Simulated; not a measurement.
Entries from a set of simulations; values are calculated unless marked as measured.

```json
{"subject": "(CdS)2(CdSe)2 [001] superlattice, started as zinc blende: from the cell to its phonons", "lattice_ang": [[2.9421, 2.9421, -0.0], [-2.9421, 2.9421, -0.0], [-0.0, -0.0, 11.749]], "atoms": [["Cd", 0.0, 0.0, 0.0128], ["Cd", 0.5, 0.5, 0.25], ["Cd", 1.0, 1.0, 0.4872], ["Cd", 0.5, 0.5, 0.75], ["S", 0.5, 0.0, 0.1315], ["S", 0.0, 0.5, 0.3685], ["Se", 0.5, 0.0, 0.6186], ["Se", 0.0, 0.5, 0.8814]], "method": "DFT LDA, scalar-relativistic, plane waves, PAW", "program": "unnamed code", "settings_of_one_run": "cutoff 420 eV, 8×8×2 k-mesh, fixed occupations", "cost": "4 runs, 40 min in all on 4 threads of Arm Neoverse V2, shared host (the runs of this entry)", "notes": "The structure was built from a prototype and need not be the compound’s stable phase. The program’s warnings: field response mesh resolution. With the field response the log warns that the k mesh is coarse for the force constants too, so the frequencies may not be converged. In this run the field response is not settled by the k meshes in reach, so its dielectric tensor, Born charges and longitudinal modes are rough. The program warns that the Raman tensors are not converged in the k mesh, so the intensities are rough. The starting cell was built on a prototype and not taken from a measurement, so the phase need not exist. These are harmonic frequencies at zero temperature: anharmonic shifts, linewidths and thermal expansion are left out.", "results": {"space_group_after_relaxation_within_0p01_a": "P-4m2", "volume_per_atom": "25.4 Å³", "gap_on_the_k_mesh": "0.614 eV", "highest_optical_mode_at_the_zone_centre_no_lo_to_term": "285 cm⁻¹", "top_of_the_zone_centre_spectrum_with_the_field": "285 cm⁻¹", "lowest_optical_zone_centre_mode": "38.1 cm⁻¹", "mean_high_frequency_dielectric_constant": "7.48", "mean_static_dielectric_constant": "10.6", "largest_born_charge_third_of_the_trace": "-2.27 e", "imaginary_modes_at_gamma_the_only_wavevector_solved": "none"}}
```

[Logs are printed without paths, hosts, clocks, repeated set-up lines and the standing remarks that a program may print on its own settings, such as how far it seeks lower states.]

[Hosts, paths, dates, database ids (printed as entryN), source tags and the programs' standing remarks are cut or masked in the printed files.]
